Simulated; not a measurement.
# CdF2 (model cell, started as CdI2 type): from the cell to its phonons, part 2 of 3

Wanted: phonon frequencies of CdF2 (model cell, started as CdI2 type) and what follows from them.

DFT LDA, scalar-relativistic, plane waves, PAW.

So far. Step 4 (Relaxing to small forces for the phonons): The largest force component left is 0.040 meV/Å and the pressure is 0.002 GPa, within the tolerances set. The cell now holds 13.45 Å³/atom. The relaxed cell has a = 3.454, c = 3.904 Å (conventional setting).

The structure was built from a prototype and need not be the compound's stable phase.

### Step 5. Modes at Γ

The zone centre comes first: it holds the modes that light can see, as far as symmetry allows. The response to a homogeneous field gives the Born charges and the dielectric tensor, and its change with displacement the Raman tensors.

Input file input.yaml:

```yaml
crystal:
  lattice:
    - [3.4541893859, 0.0, 0.0]
    - [-1.7270946929, 2.9914157577, 0.0]
    - [0.0, 0.0, 3.9035812096]
  atoms:
    - { symbol: Cd, position: [0.0, 0.0, 0.0] }
    - { symbol: F, position: [0.3333333333, 0.6666666667, 0.246741678] }
    - { symbol: F, position: [0.6666666667, 0.3333333333, 0.753258322] }
kpoints:
  mp_grid: { grid: [9, 9, 8] }
hamiltonian:
  xc: lda
scf:
  occupations: { method: fixed }
output:
  eigenvalues: true
phonons:
  method: dfpt
  dielectric: true
  rigid_motions: translations
  raman: true
```

Run with:

```console
$ dft run input.yaml --threads 4 --pin off --max-ram 7168MiB --backend cpu --events-out ev --progress --plain --runs-dir out
```

Numbers of over 12 decimals in the logs are rounded to 6 here.

What it wrote:

```text
[...]
Crystal: 3 atoms, lattice volume = 40.335 Å³
Basis set: ecut = 420 eV, 781 PW (Γ), exchange–correlation on 48×48×54 points (8 copies of the dense FFT grid, shifted against one another)
Bands: 21, of which v1, the nominal top of the filled ones, is band 17 counted from 1 (16 counted from 0)
Symmetry: 12 space group operations
k-points: 185 of 648 (irreducible under 2 space group operations, time reversal used)
[...]
SCF iter   1: F=—  HF=-9706.000025 eV  |F-HF|=—  |Δ(HF+E_count)|=         —  Δρ=2.26e-2  dr2=1.50e-1  ethr=1.77e-3  ⟨swp⟩=4.5  Hψ=13967  notcnv=0  defer=362
[...]
SCF iter   9: F=-9705.955557 eV  HF=-9705.955557 eV  |F-HF|=0.00e0  |Δ(HF+E_count)|=  5.46e-12  Δρ=1.15e-7  dr2=4.79e-12  ethr=1.00e-12  ⟨swp⟩=5.7  Hψ=17841  notcnv=0
SCF 1 converged in 9 iterations: F = -9705.955557 eV  dr2 = 4.79e-12
[...]
NSCF: frozen V_eff on 4 k-points
DFPT response loops at Γ: preconditioner auto → none (the input reference at scf.mixing.eps_inf says where Resta's filter doesn't serve); β = 0.50; Broyden in place of MSR1
── the response to a field inside a basis, on 10×10×8 k-points: an SCF that follows is theirs, and a resumed run solves both again ──
Bands: 18, of which v1, the nominal top of the filled ones, is band 17 counted from 1 (16 counted from 0)
k-points: 220 of 800 (irreducible under 4 space group operations)
[...]
Eigensolver: Dense (220 Hₖ)
SCF iter   1: F=—  HF=-9705.957164 eV  |F-HF|=—  |Δ(HF+E_count)|=         —  Δρ=1.06e-3  dr2=7.06e-5  ethr=1.00e-1
[...]
SCF iter   7: F=-9705.957132 eV  HF=-9705.957132 eV  |F-HF|=3.64e-12  |Δ(HF+E_count)|=    0.00e0  Δρ=1.40e-7  dr2=1.18e-11  ethr=1.00e-12
SCF 1 converged in 7 iterations: F = -9705.957132 eV  dr2 = 1.18e-11
[...]
SCF converged after 9 iterations
Free energy (F): -9705.955557 eV
[...]
Internal energy: -9705.955557 eV  (E = F + TS)
E sigma→0 (E₀):  -9705.955557 eV
Fermi energy:    5.688787 eV
[...]
--- Band table (eV; the first three rows and the last of 185) ---
  k-point 0: bands = [... 13 lower, 4.0821, 4.9820, 5.4405, 5.4405, 8.4840, 15.3605, 20.4008, 20.4008]
  k-point 1: bands = [... 13 lower, 4.0442, 4.7692, 5.4809, 5.4809, 8.7903, 15.0398, 20.4589, 20.4589]
  k-point 2: bands = [... 13 lower, 3.9595, 4.3206, 5.5725, 5.5725, 9.5335, 14.2067, 20.6164, 20.6164]
  k-point 184: bands = [... 13 lower, 3.4971, 4.0101, 4.9676, 5.5816, 13.1621, 14.3152, 17.3996, 19.1765]
--- Phonons (Γ-DFPT): 4 representative perturbations + reference, on 185 of 648 k-points (Σ response iterations 16) ---
  k mesh reduced under 2 symmetry operations, with k and −k counted as one. Each operation leaves every solved perturbation unchanged. A smaller set is not considered because the run solves the response to a homogeneous field
  ASR residual: 4.052e-5 → 0.000e0 eV/Å²; symmetrization residual: 3.319e-6 eV/Å²
  ASR residual per site (eV/Å²): 3.18e-5 4.05e-5 4.05e-5
  Γ frequencies (cm⁻¹): 0.00 0.00 0.00 220.90 275.67 275.67 291.05 291.05 321.68
  ε∞ (high-frequency dielectric tensor):
        2.985351     0.000000     0.000000
        0.000000     2.985351     0.000000
        0.000000     0.000000     2.502620
  ε⁰ (static dielectric tensor: ions relaxed, cell fixed):
        6.345030     0.000000    -0.000000
        0.000000     6.345030    -0.000000
       -0.000000    -0.000000     5.179039
  ε⁰ − ε∞ (ionic part):
        3.359679     0.000000    -0.000000
        0.000000     3.359679    -0.000000
       -0.000000    -0.000000     2.676420
  softest optical mode at Γ: 220.90 cm⁻¹; the repairs (sum rule, projections) moved no ω² at Γ by more than (1.00 cm⁻¹)²
  Born effective charges Z* (e; rows j = field, columns β = displacement):
    site 0:
         2.57393    0.00000   -0.00000
         0.00000    2.57393   -0.00000
        -0.00000   -0.00000    1.74358
    site 1:
        -1.28696   -0.00000    0.00000
        -0.00000   -1.28696    0.00000
         0.00000    0.00000   -0.87179
    site 2:
        -1.28696   -0.00000    0.00000
        -0.00000   -1.28696    0.00000
         0.00000    0.00000   -0.87179
  Z* charge neutrality: 3.701e-5 e pre-enforcement
  k-mesh period / interband length: 31.2 Å / 1.32 Å = 23.71 at k = (0.0000, 0.0000, 0.0000), direct gap 3.044 eV — 14 or more, which is no proof of convergence
  Raman tensors (in the event stream and the table raman_tensors.tsv): an entry may err by 6.9e-3 Å², one of the second-order susceptibility by 4.4e-21 pm/V (basis, points and sum rule); their sum over the sites missed zero by 4.441e-16 Å² ahead of its enforcement
  optical modes at Γ without the LO–TO term, one row a degenerate level:
      ω (cm⁻¹)  modes    IR ((D/Å)²/amu)  static Raman (Å⁴/amu)  depolarisation
        220.90      1             2.4698                 0.0000               —
        275.67      2             0.0000                 2.7302           0.750
        291.05      2            10.7645                 0.0000               —
        321.68      1             0.0000                16.0342           0.014
  optical modes at Γ + LO–TO along q̂ = [1.0000, 0.0000, 0.0000]:
      ω (cm⁻¹)  modes    IR ((D/Å)²/amu)  static Raman (Å⁴/amu)  depolarisation
        220.90      1             2.4698                 0.0000               —
        275.67      2             0.0000                 2.7302           0.750
        291.05      1             5.3823                 0.0000               —
        321.68      1             0.0000                16.0342           0.014
        424.32      1             5.3823                 0.0000               —
  optical modes at Γ + LO–TO along q̂ = [0.0000, 1.0000, 0.0000]:
      ω (cm⁻¹)  modes    IR ((D/Å)²/amu)  static Raman (Å⁴/amu)  depolarisation
        220.90      1             2.4698                 0.0000               —
        275.67      2             0.0000                 2.7302           0.750
        291.05      1             5.3823                 0.0000               —
        321.68      1             0.0000                16.0342           0.014
        424.32      1             5.3823                 0.0000               —
  optical modes at Γ + LO–TO along q̂ = [0.0000, 0.0000, 1.0000]:
      ω (cm⁻¹)  modes    IR ((D/Å)²/amu)  static Raman (Å⁴/amu)  depolarisation
        275.67      2             0.0000                 2.7302           0.750
        291.05      2            10.7645                 0.0000               —
        317.77      1             2.4698                 0.0000               —
        321.68      1             0.0000                16.0342           0.014
```

Run time: 4.9 min. Hardware: 4 threads of Arm Neoverse V2, shared host; peak memory 2.3 GiB; 19 min of CPU time.

Reading the cycles: dr2 is the Hartree energy of the density residual (eV), the measure of convergence; HF is the Harris–Foulkes estimate of the energy, which meets the free energy F at convergence.

Numbers from this step:

```yaml
sum_rule_residual_before_enforcement: 4.05e-5 eV/Å²
miss_of_the_charge_sum_rule: 3.70e-5 e
point_group: -3m
highest_optical_mode_at_the_zone_centre_no_lo_to_term: 321.7 cm⁻¹
lowest_optical_zone_centre_mode: 220.9 cm⁻¹
mean_high_frequency_dielectric_constant: 2.824
largest_born_charge_third_of_the_trace: 2.297 e
mean_static_dielectric_constant: 5.956
top_of_the_zone_centre_spectrum_with_the_field: 424.3 cm⁻¹
```

Without the LO-TO term. Patterns of degenerate modes are one choice out of their space. Modes at Γ, with each element's share of the kinetic energy:

```
mode  frequency (cm⁻¹)  symmetry  Cd %  F %
   1               0.0  acoustic    75   25
   2               0.0  acoustic    75   25
   3               0.0  acoustic    75   25
   4             220.9       A2u    25   75
   5             275.7        Eg     0  100
   6             275.7        Eg     0  100
   7             291.1        Eu    25   75
   8             291.1        Eu    25   75
   9             321.7       A1g     0  100
```

Displacements in mode 4 (220.9 cm⁻¹), the largest set to 1:
```
Cd1  0.00  0.00 -0.34
F2   0.00  0.00  1.00
F3   0.00  0.00  1.00
```

Displacements in mode 5 (275.7 cm⁻¹), the largest set to 1:
```
Cd1  0.00  0.00  0.00
F2  -0.21  1.00  0.00
F3   0.21 -1.00  0.00
```

Optical modes at the zone centre, without and with the macroscopic field of the longitudinal modes; each column is sorted by frequency, so a row need not hold one and the same mode. Modes with and without the field, by row:

```
rank among optical modes  no field (cm⁻¹)  q along (1, 0, 0) (cm⁻¹)  q along (0, 0, 1) (cm⁻¹)
                       1            220.9                     220.9                     275.7
                       2            275.7                     275.7                     275.7
                       3            275.7                     275.7                     291.1
                       4            291.1                     291.1                     291.1
                       5            291.1                     321.7                     317.8
                       6            321.7                     424.3                     321.7
```

Born charge (rows field, columns displacement) (e), principal values of the symmetric part by kind of site:

```
atom  atoms with these values    low  middle   high   mean
 Cd1                        1   1.74    2.57   2.57   2.30
  F2                        2  -1.29   -1.29  -0.87  -1.15
```

In full for F2:

```
-1.29  0.00  0.00
 0.00 -1.29  0.00
 0.00  0.00 -0.87
```

High-frequency dielectric tensor:

```
2.99 0.00 0.00
0.00 2.99 0.00
0.00 0.00 2.50
```

Static dielectric tensor (ions relaxed, fixed cell):

```
6.34 0.00 0.00
0.00 6.34 0.00
0.00 0.00 5.18
```

Transverse modes. Lines of the infrared spectrum (strongest = 100):

```
position (cm⁻¹)  label  relative intensity
            221    A2u                  23
            276     Eg                 0.0
            291     Eu                 100
            322    A1g                 0.0
```

Activity x (w_L - w)^4 (n + 1)/w, 532 nm, 300 K; modes without the macroscopic field alone. Lines of the Raman spectrum (strongest = 100):

```
position (cm⁻¹)  label  relative intensity
            221    A2u                 0.0
            276     Eg                  22
            291     Eu                 0.0
            322    A1g                 100
```

Before it was imposed, the acoustic sum rule was missed by 4.1e-5 eV/Å² and the charge sum rule by 3.7e-5 e. Small misses are needed for a sound result but don't prove that mesh and cutoff are converged. The lowest optical mode is real, 221 cm⁻¹.

(Part 2 of 3 ends here.)

[Logs are printed without paths, hosts, clocks, repeated set-up lines and the standing remarks that a program may print on its own settings, such as how far it seeks lower states.]

[Hosts, paths, dates, database ids (printed as entryN), source tags and the programs' standing remarks are cut or masked in the printed files.]
